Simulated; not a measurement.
# A bimetallic surface: V on Al(110), three quarters in the top layer, both faces, part 5 of 6

Aim: core-level shifts, shell centres and work function of V on Al(110), three quarters in the top layer, both faces.

DFT, PBE, plane-wave PAW, default files, scalar-relativistic.

So far, work function, upper face (eV): step 2 (the clean face) 3.90; step 3 (relaxing the atoms) 3.91; step 4 (layer-resolved bands, DOS and potential) 3.92.

In doubt: warnings of the run leave room for a lower electronic state, so energies may not be the lowest and differences between runs may mislead.

## Step 6: Before relaxation

The unrelaxed cell shows how much of the result comes from relaxation.

input.yaml reads:

```yaml
crystal:
  lattice:
    - [8.08, 0.0, 0.0]
    - [0.0, 5.713422792, 0.0]
    - [0.0, 0.0, 21.14177849]
  atoms:
    - { symbol: V, position: [0.0, 0.0, 0.668902027], spin: 2.0 }
    - { symbol: V, position: [0.5, 0.0, 0.668902027], spin: 2.0 }
    - { symbol: V, position: [0.0, 0.5, 0.668902027], spin: 2.0 }
    - { symbol: Al, position: [0.5, 0.5, 0.668902027] }
    - { symbol: Al, position: [0.25, 0.25, 0.601341216] }
    - { symbol: Al, position: [0.75, 0.25, 0.601341216] }
    - { symbol: Al, position: [0.25, 0.75, 0.601341216] }
    - { symbol: Al, position: [0.75, 0.75, 0.601341216] }
    - { symbol: Al, position: [0.0, 0.0, 0.533780405] }
    - { symbol: Al, position: [0.5, 0.0, 0.533780405] }
    - { symbol: Al, position: [0.0, 0.5, 0.533780405] }
    - { symbol: Al, position: [0.5, 0.5, 0.533780405] }
    - { symbol: Al, position: [0.25, 0.25, 0.466219595] }
    - { symbol: Al, position: [0.75, 0.25, 0.466219595] }
    - { symbol: Al, position: [0.25, 0.75, 0.466219595] }
    - { symbol: Al, position: [0.75, 0.75, 0.466219595] }
    - { symbol: Al, position: [0.0, 0.0, 0.398658784] }
    - { symbol: Al, position: [0.5, 0.0, 0.398658784] }
    - { symbol: Al, position: [0.0, 0.5, 0.398658784] }
    - { symbol: Al, position: [0.5, 0.5, 0.398658784] }
    - { symbol: V, position: [0.25, 0.25, 0.331097973], spin: 2.0 }
    - { symbol: V, position: [0.75, 0.25, 0.331097973], spin: 2.0 }
    - { symbol: V, position: [0.25, 0.75, 0.331097973], spin: 2.0 }
    - { symbol: Al, position: [0.75, 0.75, 0.331097973] }
magnetization:
  spin_polarized: true
kpoints:
  mp_grid: { grid: [6, 8, 1] }
scf:
  occupations: { method: fermi_dirac, width: 0.05 }
  n_extra_bands: 26
hamiltonian:
  xc: pbe
  pseudopotentials: { kind: paw }
output:
  forces: true
  write_potential: true
  volumetric_format: []
  dos:
    projected:
      site_lists:
        layer_1: [3, 2, 1, 0]
        layer_2: [7, 6, 5, 4]
        layer_3: [8, 9, 10, 11]
        middle: [12, 13, 14, 15]
        other_layers: [16, 17, 18, 19, 20, 21, 22, 23]
    de: 0.05
    e_range: [-30, 12]
    method: { smearing: { sigma: 0.15, scheme: gaussian } }
  eigenstates:
    kpoints:
      - [0.0, 0.0, 0.0]
      - [-0.125, 0.0, 0.0]
      - [-0.25, 0.0, 0.0]
      - [-0.375, 0.0, 0.0]
      - [0.5, 0.0, 0.0]
      - [0.375, 0.0, 0.0]
      # [... 9 more points ...]
      - [0.0, -0.2, 0.0]
      - [0.0, -0.1, 0.0]
    e_range: [-8.0, 4.0]
    unfold:
      supercell_matrix: [[2, 0, 0], [0, 2, 0], [0, 0, 1]]
      layers:
        axis: 3
        edges: [0.141899, 0.432438, 0.432538, 0.567459, 0.567559, 0.858099]
```

Command:

```sh
> dft run input.yaml --threads 4 --pin off --max-ram 14336MiB --backend cpu --events-out ev --progress --plain --runs-dir out
```

Numbers of over 12 decimals in the logs are rounded to 6 here.

Log:

```text
[...]
Crystal: 24 atoms, lattice volume = 975.999 Å³
Basis set: ecut = 420 eV, 19159 PW (Γ), exchange–correlation on 120×80×288 points (8 copies of the dense FFT grid, shifted against one another)
Bands: 92, of which v1, the nominal top of the filled ones, is band 66 counted from 1 (65 counted from 0)
Symmetry: 2 space group operations
[...]
k-points: 26 of 48
[...]
Starting moments: Σ|m| = 12 μB on 6 of 24 sites
[...]
SCF iter   1: F=—  HF=-27142.364743 eV  |F-HF|=—  |Δ(HF+E_count)|=         —  Δρ=1.81e-2 (↑1.81e-2 ↓1.29e-2)  dr2=4.42e1  dr2_m=8.46e-1  M=9.903 μB ∫|m|=11.026 μB  β_m=0.30  ethr=3.10e-3  ⟨swp⟩=8.8  Hψ=22868  notcnv=0
[...]
SCF iter  13: F=-27137.538197 eV  HF=-27137.538197 eV  |F-HF|=2.59e-8  |Δ(HF+E_count)|=   1.53e-8  Δρ=1.18e-6 (↑1.18e-6 ↓4.11e-7)  dr2=3.09e-8  dr2_m=2.50e-9  M=16.787 μB ∫|m|=18.493 μB  ethr=3.26e-11  ⟨swp⟩=21.5  Hψ=40297  notcnv=0
SCF 1 converged in 13 iterations: F = -27137.538197 eV  dr2 = 3.09e-8
[...]
SCF converged after 13 iterations
Magnetization: 16.7869 μB (74.3934 up, 57.6066 down)
Absolute magnetization: 18.5029 μB (∫|ρ↑−ρ↓|, with the PAW one-centre terms)
[...]
Per-site moments (μB) at R_I (Å): [(2.268139, 1.178393), (2.467740, 1.178393), (2.274325, 1.178393), (-0.028968, 1.178393), (-0.026077, 1.178393), (-0.029498, 1.178393), (-0.020585, 1.178393), (-0.020485, 1.178393), (-0.025373, 1.178393), (-0.019252, 1.178393), (-0.014015, 1.178393), (0.018904, 1.178393), (-0.025373, 1.178393), (-0.019252, 1.178393), (-0.014015, 1.178393), (0.018904, 1.178393), (-0.026077, 1.178393), (-0.029498, 1.178393), (-0.020585, 1.178393), (-0.020485, 1.178393), (2.268139, 1.17839345085), (2.467740, 1.17839345085), (2.274325, 1.17839345085), (-0.028968, 1.17839345085)]
Free energy (F): -27137.538197 eV
[...]
Internal energy: -27137.366903 eV  (E = F + TS)
E sigma→0 (E₀):  -27137.452550 eV
Entropy (-TS):   -0.171294 eV (-7.137 meV/atom)
Fermi energy:    1.594755 eV
[...]
--- Forces (eV/Å), atoms counted from 1 ---
  atom   1  V      0.01273673    -0.01168994    -1.15296461
  atom   2  V      0.02718391     0.00427269    -1.19844477
  atom   3  V     -0.02686070     0.00397923    -1.17173434
  atom   4  Al    -0.01414771    -0.01500564    -0.12753640
  atom   5  Al    -0.15582824    -0.09242591     0.58848254
  atom   6  Al     0.15145140    -0.11631604     0.56367783
  atom   7  Al    -0.18015688     0.09662102     0.59627926
  atom   8  Al     0.17754931     0.11252978     0.60283900
  atom   9  Al     0.01693109     0.00906318     0.19589691
  atom  10  Al    -0.01555224     0.01312617     0.26596095
  atom  11  Al    -0.00176086    -0.00328056     0.28968669
  atom  12  Al    -0.04549087    -0.00971455    -0.02660490
  atom  13  Al    -0.01693109    -0.00906318    -0.19589691
  atom  14  Al     0.01555224    -0.01312617    -0.26596095
  atom  15  Al     0.00176086     0.00328056    -0.28968669
  atom  16  Al     0.04549087     0.00971455     0.02660490
  atom  17  Al     0.15582824     0.09242591    -0.58848254
  atom  18  Al    -0.15145140     0.11631604    -0.56367783
  atom  19  Al     0.18015688    -0.09662102    -0.59627926
  atom  20  Al    -0.17754931    -0.11252978    -0.60283900
  atom  21  V     -0.01273673     0.01168994     1.15296461
  atom  22  V     -0.02718391    -0.00427269     1.19844477
  atom  23  V      0.02686070    -0.00397923     1.17173434
  atom  24  Al     0.01414771     0.01500564     0.12753640
  max |Σ_I F_I| component: 1.05e-15 eV/Å
--- Band table (eV; the first three rows and the last of 52) ---
  k-point 0 ↑: bands = [... 62 lower, 0.7872, 0.8295, 0.8440, 0.9430, 0.9681, 0.9847, 1.1545, 1.2062, ... 22 higher]
  k-point 1 ↑: bands = [... 62 lower, 0.8242, 0.8355, 0.8841, 0.9785, 1.0250, 1.0309, 1.1642, 1.2028, ... 22 higher]
  k-point 2 ↑: bands = [... 62 lower, 0.8740, 0.9276, 0.9479, 0.9689, 1.0135, 1.0980, 1.1591, 1.2024, ... 22 higher]
  k-point 25 ↓: bands = [... 62 lower, 2.2862, 2.3155, 2.4520, 2.5508, 2.6342, 2.6964, 2.7434, 2.8163, ... 22 higher]
```

Elapsed: 3.5 min, on 4 threads of Arm Neoverse V1, shared host; peak memory 4.5 GiB; 14 min of CPU time.

This step gave:

| Quantity | Value |
| --- | --- |
| free energy | -27137.5382 eV |
| energy at zero smearing | -27137.4526 eV |
| smearing term TS | 0.1713 eV |
| Fermi energy | 1.595 eV |
| magnetization | 16.79 μB |
| absolute magnetization | 18.50 μB |
| share of occupied states in no projected shell | 0.0149 of the occupied states in the window |
| DOS at the Fermi level | 20.73 states/eV/cell |
| work function, upper face | 3.818 eV |
| work function, lower face | 3.818 eV |

A(k,E), total, spin up over k along the path and E. Zero: Fermi level.

Values in eV⁻¹, 12 rows by 16 columns, each cell a mean:
```
1.19 1.46 1.48 0.87 1.32 1.41 1.88 1.42 1.72 1.33 1.32 0.98 1.91 1.72 1.84 1.47
4.09 4.19 4.08 4.15 3.14 2.44 1.78 1.59 2.00 2.04 2.68 3.11 1.76 2.01 1.99 3.45
2.93 2.91 2.46 2.70 3.16 3.45 3.15 2.63 2.66 4.25 3.21 3.26 4.10 3.79 4.00 3.17
2.75 2.25 2.52 2.47 2.58 4.22 5.02 5.19 4.83 3.46 3.52 3.42 3.80 4.36 2.84 2.81
1.09 1.50 2.07 3.07 3.54 3.42 2.58 1.68 1.93 3.30 2.66 1.67 2.82 1.44 1.83 1.10
1.46 1.10 1.00 1.72 1.55 0.70 1.24 1.28 1.28 1.18 2.85 3.38 2.13 1.28 0.81 1.58
0.83 1.25 1.15 0.64 0.52 0.69 0.79 0.96 0.31 0.78 2.44 2.54 0.89 1.05 1.27 0.51
1.09 0.73 1.27 0.82 0.65 0.35 0.63 1.04 1.88 1.65 0.82 2.34 1.52 0.31 0.91 1.56
0.71 0.88 0.67 0.36 0.26 0.45 0.53 1.10 0.50 0.49 1.84 0.89 0.85 1.46 0.28 0.44
0.77 1.26 0.63 0.29 0.53 0.66 0.30 0.88 2.01 1.98 0.21 0.07 1.55 0.93 1.49 0.54
1.25 0.74 0.66 0.79 0.60 0.17 0.56 0.60 0.38 0.16 0.07 0.06 0.43 1.09 0.86 1.80
0.96 0.78 0.10 0.11 0.06 0.46 0.52 0.52 0.06 0.04 0.03 0.03 0.05 1.30 0.90 0.11
```
Columns: k along the path (Å⁻¹) from 0 to 3.75 (not evenly spaced); rows upwards: E (eV) from -7.7 to 1.82.

Peaks of A(k,E) at the labelled points: for each region the eleven nearest the zero at most, each over 6 % of that point's highest, less those above the energy where the solved bands run out; weight and spread sum the levels within three half widths or 0.3 eV, so near peaks share levels. Peaks of the spectral function, the first 40 of 129 rows:

```
point  weight on  E (eV)  A (1/eV)  weight near the peak  rms spread of levels (eV)
    X      total    -1.5     2.639                 0.792                      0.112
    X      total   -1.14     2.942                 1.023                      0.128
    X      total   -0.82     6.669                 2.684                      0.114
    X      total   -0.44     3.238                 1.705                      0.159
    X      total   -0.26     3.369                 1.916                      0.199
    X      total    0.04     5.531                 3.354                      0.141
    X      total    0.22     8.246                 4.191                      0.162
    X      total    0.48     7.196                 4.466                      0.176
    X      total     0.6     7.243                 3.487                      0.144
    X      total    1.04     6.693                 2.413                      0.111
    X      total    1.46     3.047                 1.794                      0.158
    X        top    -1.5     1.141                 0.349                      0.114
    X        top   -1.14     1.276                 0.457                       0.13
    X        top   -0.82     3.157                 1.285                      0.114
    X        top   -0.46     1.463                 0.898                      0.176
    X        top   -0.26     1.521                 0.893                      0.199
    X        top    0.04     2.575                 1.488                      0.141
    X        top    0.22     3.592                 1.914                      0.168
    X        top    0.48     3.479                 2.082                      0.173
    X        top     0.6     3.528                 1.667                       0.14
    X        top    1.04     2.861                 1.038                      0.116
    X        top    1.74     2.811                 1.319                      0.154
    X     middle   -2.16     0.671                 0.336                      0.141
    X     middle    -1.5     0.355                 0.093                      0.093
    X     middle   -1.14     0.388                 0.109                      0.091
    X     middle   -0.82     0.355                 0.113                       0.12
    X     middle   -0.44     0.321                 0.131                      0.128
    X     middle   -0.26     0.326                  0.13                      0.139
    X     middle    0.22     1.058                 0.361                      0.079
    X     middle    0.74     0.294                 0.233                      0.134
    X     middle    1.04     0.962                 0.335                      0.078
    X     middle    1.44     0.444                 0.272                       0.23
    X     middle    1.74     0.457                 0.221                      0.174
    Γ      total   -1.56     7.214                 2.602                       0.13
    Γ      total   -0.92     7.821                 3.694                      0.148
    Γ      total   -0.62     4.589                 3.603                      0.205
    Γ      total    -0.4     6.077                 3.216                      0.144
    Γ      total   -0.26      7.28                 2.956                      0.137
    Γ      total    0.04     4.776                 1.921                      0.164
    Γ      total     0.2      3.93                 2.787                      0.195
```

The planar mean, electrostatic potential oscillates, so the rows of the table below give means over windows of 1.47 Å about each position, cut where the curve ends. Its maxima inside the range that stand out by 2 % of the span (Å: eV): 8.4: -3.86, 9.8: -4.22, 11.3: -4.22, 12.8: -3.86. Its minima: 7.3: -6.00, 9.1: -5.14, 10.6: -5.16, 12.0: -5.14, 13.8: -6.00.

From the Fermi level. The planar mean, electrostatic potential by z; means over each step:

```
z (Å)  planar mean, electrostatic potential (eV)
 0.73                                       3.82
 2.21                                       3.82
 3.68                                       3.79
 5.15                                       3.16
 6.62                                      -3.46
 8.09                                      -4.67
 9.55                                      -4.65
11.03                                      -4.66
12.50                                      -4.45
13.97                                      -5.36
15.44                                       1.56
16.91                                       3.73
18.38                                       3.82
19.85                                       3.82
```

Levels are drawn here with a half width of 0.08 eV, so heights of A(k,E) don't compare between steps with other widths.

The two runs compared:

```
                               quantity  this run  base run  difference
         work function, upper face (eV)    3.8185     3.916     -0.0975
         work function, lower face (eV)    3.8185     3.916     -0.0975
DOS at the Fermi level (states/eV/cell)    20.735    19.773       0.961
```

The two runs differ clearly in the work function, upper face: 3.82 eV against 3.92 eV.

[end of part 5 of 6]

[Logs are printed without paths, hosts, clocks, repeated set-up lines and the standing remarks that a program may print on its own settings, such as how far it seeks lower states.]

[Hosts, paths, dates, database ids (printed as entryN), source tags and the programs' standing remarks are cut or masked in the printed files.]

[Maps of the electrostatic potential energy from the program leave out the sawtooth potential of an applied field or a dipole correction, so their vacuum need not be flat; work functions include it.]
